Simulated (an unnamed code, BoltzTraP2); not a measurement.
# K3SBr (invented, antiperovskite type): deformation potentials from strained cells

Aim: how do the band edges of K3SBr (invented, antiperovskite type) move and split under small strains? The cell was relaxed beforehand at this level; its volume lies 19.4 % under that of the starting entry.

Main program and level: unnamed code; DFT PBE, scalar-relativistic, plane waves, PAW.

## 1. Starting point

The structure is cubic, space group Pm-3m (No. 221). Conventional cell: a = 5.994 Å, b = 5.994 Å, c = 5.994 Å, α = 90.00°, β = 90.00°, γ = 90.00°. Br has 12 K at 4.24 Å nearest. Nearest to S lie 6 K at 3.00 Å. K has 2 S at 3.00 Å and 4 Br at 4.24 Å and 8 K at 4.24 Å nearest. Farther neighbours and most contacts between anions are not listed.

## 2. Tighter thresholds

The runs that follow take small differences, which need a base closer to rest than an ordinary relaxation gives.

File input.yaml:

```yaml
crystal:
  lattice:
    - [5.9943754532, 0.0, 0.0]
    - [0.0, 5.9943754532, 0.0]
    - [0.0, 0.0, 5.9943754532]
  atoms:
    - { symbol: Br, position: [0.0, 0.0, 0.0] }
    - { symbol: S, position: [0.5, 0.5, 0.5] }
    - { symbol: K, position: [0.5, 0.5, 0.0] }
    - { symbol: K, position: [0.5, 0.0, 0.5] }
    - { symbol: K, position: [0.0, 0.5, 0.5] }
kpoints:
  mp_grid: { grid: [6, 6, 6] }
hamiltonian:
  xc: pbe
scf:
  occupations: { method: fixed }
output:
  forces: true
  stress: true
  eigenvalues: true
relax:
  adjacent_minimum: "off"
  f_tol: 0.001
  max_steps: 60
  cell: { stress_tol: 0.01 }
```

Started as:

```sh
dft run input.yaml --threads 4 --pin off --max-ram 9216MiB --backend cpu --events-out ev --progress --plain --runs-dir out
```

Numbers of over 12 decimals in the logs are rounded to 6 here.

What it wrote:

```text
Engine: dft, aarch64-unknown-linux-gnu
Pseudopotentials: kind: paw
Pseudopotential: Br, paw, valence charge 7, recommended cutoff 420 eV (normal), Br.paw
Pseudopotential: S, paw, valence charge 6, recommended cutoff 420 eV (normal), S.paw
Pseudopotential: K, paw, valence charge 9, recommended cutoff 420 eV (normal), K.paw
Functional definition: PBE
  parameter kappa = 0.804
[...]
cell:  # Å, volume = 215.3931 Å³
    - [5.9943754532, 0.0, 0.0]
    - [0.0, 5.9943754532, 0.0]
    - [0.0, 0.0, 5.9943754532]
  atoms:
    - { symbol: Br, position: [0.0, 0.0, 0.0] }
    - { symbol: S, position: [0.500000, 0.500000, 0.500000] }
    - { symbol: K, position: [0.500000, 0.500000, 0.0] }
    - { symbol: K, position: [0.500000, 0.0, 0.500000] }
    - { symbol: K, position: [0.0, 0.500000, 0.500000] }
[key lines of the parts left out:]
SCF converged after 6 iterations
Free energy (F): -8304.711583 eV
Fermi energy:    1.602340 eV
P = ⅓ Tr σ = -0.0025 GPa (-0.025 kbar)
```

It took 3.7 s on 4 threads of Arm Neoverse V2, shared host; peak memory 0.54 GiB.

Little changed from the start: no atom moved by 0.005 Å and no cell edge by 0.1 %.

Numbers from this step:

```
free energy                         : -8304.7116 eV
pressure                            : -0.002510 GPa
energy per atom                     : -1660.9423 eV
volume per atom                     : 43.08 Å³
VBM k                               : 0, 0, 0
CBM k                               : 0, 0, 0
gap on the ground-state mesh        : 1.726 eV
direct gap on the ground-state mesh : 1.726 eV
```

## 3. Effective masses

The curvature is taken from levels at small steps around each extremum, in 13 directions and at two step lengths.

input.yaml, the sections that differ from step 2:

```yaml
scf:
  occupations: { method: gaussian, width: 0.01 }
  n_extra_bands: 11
output:
  eigenvalues: true
  eigenstates:
    kpoints:
      - [0.0, 0.0, 0.0]
      - [0.007632276, 0.0, 0.0]
      - [0.0, 0.007632276, 0.0]
      - [0.0, 0.0, 0.007632276]
      - [0.005396834, 0.005396834, 0.0]
      - [0.005396834, -0.005396834, 0.0]
      - [0.005396834, 0.0, 0.005396834]
      - [0.005396834, 0.0, -0.005396834]
      [... 98 more points cut here ...]
checkpoint:
  read: start.run
  write: ck
  compress: false
  write_wavefunctions: false
  write_every: 100000
# crystal, kpoints, hamiltonian: as in step 2
# relax: removed
```

What it wrote:

```text
Warning: checkpoint.read: basis.xc_grid differs: saved 2, current 1 (points along each axis for each point of the dense box; where the key is left out runs that use forces, runs that use the stress, dielectric runs by a finite field, finite-displacement phonons, runs of phonons.displacement_patterns under a GGA or a meta-GGA, phonons by method: dfpt, dielectric runs by the response, runs on support functions, runs on [...]
[...]
--- Band table (eV; the first three rows and the last of 20) ---
  k-point 0: bands = [... 16 lower, -0.1780, 1.6023, 1.6023, 1.6023, 3.3277, 5.5247, 5.5247, 6.4254, ... 7 higher]
  k-point 1: bands = [... 16 lower, -0.1780, 1.3936, 1.5802, 1.5802, 3.5851, 5.6154, 5.6587, 6.4988, ... 7 higher]
  k-point 2: bands = [... 16 lower, -0.1778, 1.0408, 1.5371, 1.5371, 4.1790, 5.5730, 6.0094, 6.6854, ... 7 higher]
  k-point 19: bands = [... 16 lower, -0.2690, 0.8062, 0.8062, 0.8062, 6.2252, 6.2770, 6.2770, 6.2770, ... 7 higher]
[key lines of the parts left out:]
SCF converged after 3 iterations
Free energy (F): -8304.711839 eV
Fermi energy:    2.465067 eV
```

The job ended after 8.6 s (4 threads; peak memory 0.62 GiB).

This step gave:

```yaml
free_energy: -8304.7118 eV
energy_per_atom: -1660.9424 eV
gap: 1.725 eV
gap_on_the_ground_state_mesh: 1.725 eV
direct_gap_on_the_ground_state_mesh: 1.725 eV
least_direct_gap_at_the_extrema: 1.725 eV
```

Principal masses from central differences at 0.008 and 0.03 1/Å; none where several bands meet, where no mass tensor could be fitted or where the gap at the point is too small for a parabola. Band extrema:

| band | point | k1 | k2 | k3 | valleys in the zone | degeneracy | E - E_VBM (eV) | direct gap there (eV) | m1 (m_e) | m2 (m_e) | m3 (m_e) | DOS mass of one valley (m_e) | conductivity mass (m_e) | non-parabolicity (1/eV) |
| --- | --- | --- | --- | --- | --- | --- | --- | --- | --- | --- | --- | --- | --- | --- |
| conduction | Γ | 0 | 0 | 0 | 1 | 1 | 1.725 | 1.725 | 0.408 | 0.408 | 0.408 | 0.408 | 0.408 | - |
| valence | Γ | 0 | 0 | 0 | 1 | 3 | 0 | 1.725 | - | - | - | - | - | - |

The refined gap is 1.725 eV, within a few meV of the value on the ground-state mesh. The valence top is threefold here, which spin–orbit coupling would split.

## 4. Strained cell: uniform, +0.5 %

Uniform scaling of the cell gives the volume potentials and the stiffness against it.

The cell differs from the one that the last finished run ended in (a 5.994 → 6.024 Å, b 5.994 → 6.024 Å, c 5.994 → 6.024 Å).

File input.yaml:

```yaml
crystal:
  lattice:
    - [6.0243473305, 0.0, 0.0]
    - [0.0, 6.0243473305, 0.0]
    - [0.0, 0.0, 6.0243473305]
  atoms:
    - { symbol: Br, position: [0.0, 0.0, 0.0] }
    - { symbol: S, position: [0.5, 0.5, 0.5] }
    - { symbol: K, position: [0.5, 0.5, 0.0] }
    - { symbol: K, position: [0.5, 0.0, 0.5] }
    - { symbol: K, position: [0.0, 0.5, 0.5] }
kpoints:
  mp_grid: { grid: [4, 4, 4] }
hamiltonian:
  xc: pbe
scf:
  occupations: { method: gaussian, width: 0.01 }
  n_extra_bands: 9
output:
  forces: true
  stress: true
  eigenvalues: true
  eigenstates: { kpoints: [[0.0, 0.0, 0.0], [0.0, 0.0, 0.0]] }
  write_potential: true
  volumetric_format: npy
```

What it wrote:

```text
[...]
Crystal: 5 atoms, lattice volume = 218.640 Å³
Basis set: ecut = 420 eV, 4337 PW (Γ), exchange–correlation on 90×90×90 points (8 copies of the dense FFT grid, shifted against one another)
Bands: 29, of which v1, the nominal top of the filled ones, is band 20 counted from 1 (19 counted from 0)
Symmetry: 48 space group operations
[...]
k-points: 10 of 64
[...]
k-point 0: bands = [... 16 lower, -0.2359, 1.5136, 1.5136, 1.5136, 3.2349, 5.4406, 5.4406, 6.3468, ... 5 higher]
  k-point 1: bands = [... 16 lower, -0.2355, 1.1313, 1.4715, 1.4715, 3.7574, 5.5524, 5.7293, 6.5031, ... 5 higher]
  k-point 2: bands = [... 16 lower, -0.2350, 0.8148, 1.4307, 1.4307, 4.6248, 5.0710, 6.1871, 6.7344, ... 5 higher]
  k-point 9: bands = [... 16 lower, -0.3244, 0.7421, 0.7421, 0.7421, 6.1285, 6.1714, 6.1714, 6.1714, ... 5 higher]
[key lines of the parts left out:]
SCF converged after 6 iterations
Free energy (F): -8304.709231 eV
Fermi energy:    2.374291 eV
P = ⅓ Tr σ = -0.1809 GPa (-1.809 kbar)
```

It took 1.4 s on 4 threads; peak memory 0.51 GiB.

From the run's Fermi level; bands 1 to 20 are filled. Levels at the listed points:

| k1 | k2 | k3 | band 18 (eV) | band 19 (eV) | band 20 (eV) | band 21 (eV) | band 22 (eV) | band 23 (eV) |
| --- | --- | --- | --- | --- | --- | --- | --- | --- |
| 0 | 0 | 0 | -0.8607 | -0.8607 | -0.8607 | 0.8606 | 3.066 | 3.066 |
| 0 | 0 | 0 | -0.8607 | -0.8607 | -0.8607 | 0.8606 | 3.066 | 3.066 |

The pressure is -0.18 GPa.

The run ends at a pressure of -0.18 GPa.

## 5. Strained cell: uniform, -0.5 %

The opposite sign, so that central differences cancel the even orders.

The cell differs from the one that the last finished run ended in (a 6.024 → 5.964 Å, b 6.024 → 5.964 Å, c 6.024 → 5.964 Å).

input.yaml, as its differences from that of step 4:

```diff
@@ -2,5 +2,5 @@
   lattice:
-    - [6.0243473305, 0.0, 0.0]
-    - [0.0, 6.0243473305, 0.0]
-    - [0.0, 0.0, 6.0243473305]
+    - [5.9644035759, 0.0, 0.0]
+    - [0.0, 5.9644035759, 0.0]
+    - [0.0, 0.0, 5.9644035759]
   atoms:
```

What it wrote:

```text
[...]
Crystal: 5 atoms, lattice volume = 212.178 Å³
Basis set: ecut = 420 eV, 4139 PW (Γ), exchange–correlation on 80×80×80 points (8 copies of the dense FFT grid, shifted against one another)
Bands: 29, of which v1, the nominal top of the filled ones, is band 20 counted from 1 (19 counted from 0)
Symmetry: 48 space group operations
[...]
k-points: 10 of 64
[...]
k-point 0: bands = [... 16 lower, -0.1185, 1.6954, 1.6954, 1.6954, 3.4241, 5.6126, 5.6126, 6.5054, ... 5 higher]
  k-point 1: bands = [... 16 lower, -0.1187, 1.2910, 1.6497, 1.6497, 3.9592, 5.7509, 5.9064, 6.6654, ... 5 higher]
  k-point 2: bands = [... 16 lower, -0.1189, 0.9562, 1.6056, 1.6056, 4.8247, 5.3205, 6.3667, 6.9021, ... 5 higher]
  k-point 9: bands = [... 16 lower, -0.2118, 0.8734, 0.8734, 0.8734, 6.3236, 6.3845, 6.3845, 6.3845, ... 5 higher]
[key lines of the parts left out:]
SCF converged after 6 iterations
Free energy (F): -8304.709224 eV
Fermi energy:    2.559771 eV
P = ⅓ Tr σ = 0.1910 GPa (1.910 kbar)
```

Wall time 1.3 s (4 threads); peak memory 0.47 GiB; 4.5 s of CPU time.

From the run's Fermi level; bands 1 to 20 are filled. Levels at the listed points:

| k1 | k2 | k3 | band 18 (eV) | band 19 (eV) | band 20 (eV) | band 21 (eV) | band 22 (eV) | band 23 (eV) |
| --- | --- | --- | --- | --- | --- | --- | --- | --- |
| 0 | 0 | 0 | -0.8644 | -0.8644 | -0.8644 | 0.8643 | 3.053 | 3.053 |
| 0 | 0 | 0 | -0.8644 | -0.8644 | -0.8644 | 0.8643 | 3.053 | 3.053 |

The pressure is 0.19 GPa.

The run ends at a pressure of 0.19 GPa.

## 6. Strained cell: along z, +0.5 %

A stretch along z lowers the symmetry: it can split degenerate edges and shift valleys on the z axis against those on x and y.

The cell differs from the one that the last finished run ended in (a 5.964 → 5.994 Å, b 5.964 → 5.994 Å, c 5.964 → 6.024 Å).

input.yaml, as its differences from that of step 5:

```diff
@@ -2,5 +2,5 @@
   lattice:
-    - [5.9644035759, 0.0, 0.0]
-    - [0.0, 5.9644035759, 0.0]
-    - [0.0, 0.0, 5.9644035759]
+    - [5.9943754532, 0.0, 0.0]
+    - [0.0, 5.9943754532, 0.0]
+    - [0.0, 0.0, 6.0243473305]
   atoms:
```

What it wrote:

```text
[...]
Crystal: 5 atoms, lattice volume = 216.470 Å³
Basis set: ecut = 420 eV, 4193 PW (Γ), exchange–correlation on 90×90×90 points (8 copies of the dense FFT grid, shifted against one another)
Bands: 29, of which v1, the nominal top of the filled ones, is band 20 counted from 1 (19 counted from 0)
Symmetry: 16 space group operations
[...]
k-points: 18 of 64
[...]
k-point 0: bands = [... 16 lower, -0.1962, 1.5632, 1.5781, 1.5781, 3.2971, 5.4886, 5.5064, 6.3958, ... 5 higher]
  k-point 1: bands = [... 16 lower, -0.1960, 1.1805, 1.5357, 1.5357, 3.8223, 5.6064, 5.7937, 6.5611, ... 5 higher]
  k-point 2: bands = [... 16 lower, -0.1958, 0.8638, 1.4948, 1.4948, 4.6897, 5.1406, 6.2464, 6.7895, ... 5 higher]
  k-point 17: bands = [... 16 lower, -0.2860, 0.7843, 0.7843, 0.7867, 6.1927, 6.2372, 6.2372, 6.2507, ... 5 higher]
[key lines of the parts left out:]
SCF converged after 6 iterations
Free energy (F): -8304.710558 eV
Fermi energy:    2.437603 eV
P = ⅓ Tr σ = -0.0620 GPa (-0.620 kbar)
```

It took 2 s on 4 threads; peak memory 0.54 GiB.

From the run's Fermi level; bands 1 to 20 are filled. Levels at the listed points:

| k1 | k2 | k3 | band 18 (eV) | band 19 (eV) | band 20 (eV) | band 21 (eV) | band 22 (eV) | band 23 (eV) |
| --- | --- | --- | --- | --- | --- | --- | --- | --- |
| 0 | 0 | 0 | -0.8744 | -0.8595 | -0.8595 | 0.8595 | 3.051 | 3.069 |
| 0 | 0 | 0 | -0.8744 | -0.8595 | -0.8595 | 0.8595 | 3.051 | 3.069 |

At this level the gap is 1.72 eV on the k-mesh of the self-consistent run, which can miss the band edges.

## 7. Strained cell: along z, -0.5 %

The opposite sign, so that central differences cancel the even orders.

The cell differs from the one that the last finished run ended in (c 6.024 → 5.964 Å).

input.yaml, as its differences from that of step 6:

```diff
@@ -4,3 +4,3 @@
     - [0.0, 5.9943754532, 0.0]
-    - [0.0, 0.0, 6.0243473305]
+    - [0.0, 0.0, 5.9644035759]
   atoms:
```

What it wrote:

```text
[...]
Crystal: 5 atoms, lattice volume = 214.316 Å³
Basis set: ecut = 420 eV, 4151 PW (Γ), exchange–correlation on 90×90×80 points (8 copies of the dense FFT grid, shifted against one another)
Bands: 29, of which v1, the nominal top of the filled ones, is band 20 counted from 1 (19 counted from 0)
Symmetry: 16 space group operations
[...]
k-points: 18 of 64
[...]
k-point 0: bands = [... 16 lower, -0.1561, 1.6286, 1.6286, 1.6443, 3.3601, 5.5459, 5.5638, 6.4451, ... 5 higher]
  k-point 1: bands = [... 16 lower, -0.1596, 1.2403, 1.5831, 1.5831, 3.8924, 5.6959, 5.8410, 6.6062, ... 5 higher]
  k-point 2: bands = [... 16 lower, -0.1594, 0.9057, 1.5392, 1.5392, 4.7581, 5.2491, 6.3064, 6.8460, ... 5 higher]
  k-point 17: bands = [... 16 lower, -0.2495, 0.8275, 0.8297, 0.8297, 6.2577, 6.3034, 6.3174, 6.3174, ... 5 higher]
[key lines of the parts left out:]
SCF converged after 6 iterations
Free energy (F): -8304.710557 eV
Fermi energy:    2.502195 eV
P = ⅓ Tr σ = 0.0621 GPa (0.621 kbar)
```

Elapsed: 1.9 s, on 4 threads; peak memory 0.52 GiB.

From the run's Fermi level; bands 1 to 20 are filled. Levels at the listed points:

| k1 | k2 | k3 | band 18 (eV) | band 19 (eV) | band 20 (eV) | band 21 (eV) | band 22 (eV) | band 23 (eV) |
| --- | --- | --- | --- | --- | --- | --- | --- | --- |
| 0 | 0 | 0 | -0.8736 | -0.8736 | -0.8579 | 0.8579 | 3.044 | 3.062 |
| 0 | 0 | 0 | -0.8736 | -0.8736 | -0.8579 | 0.8579 | 3.044 | 3.062 |

The run ends at a pressure of 0.06 GPa.

[end of part 1 of 2]

[Launcher and loader lines and one remark on files are left out of these logs.]

[Logs are printed without paths, hosts, clocks, repeated set-up lines and the standing remarks that a program may print on its own settings, such as how far it seeks lower states.]

[Hosts, paths, dates, database ids (printed as entryN), source tags and the programs' standing remarks are cut or masked in the printed files.]
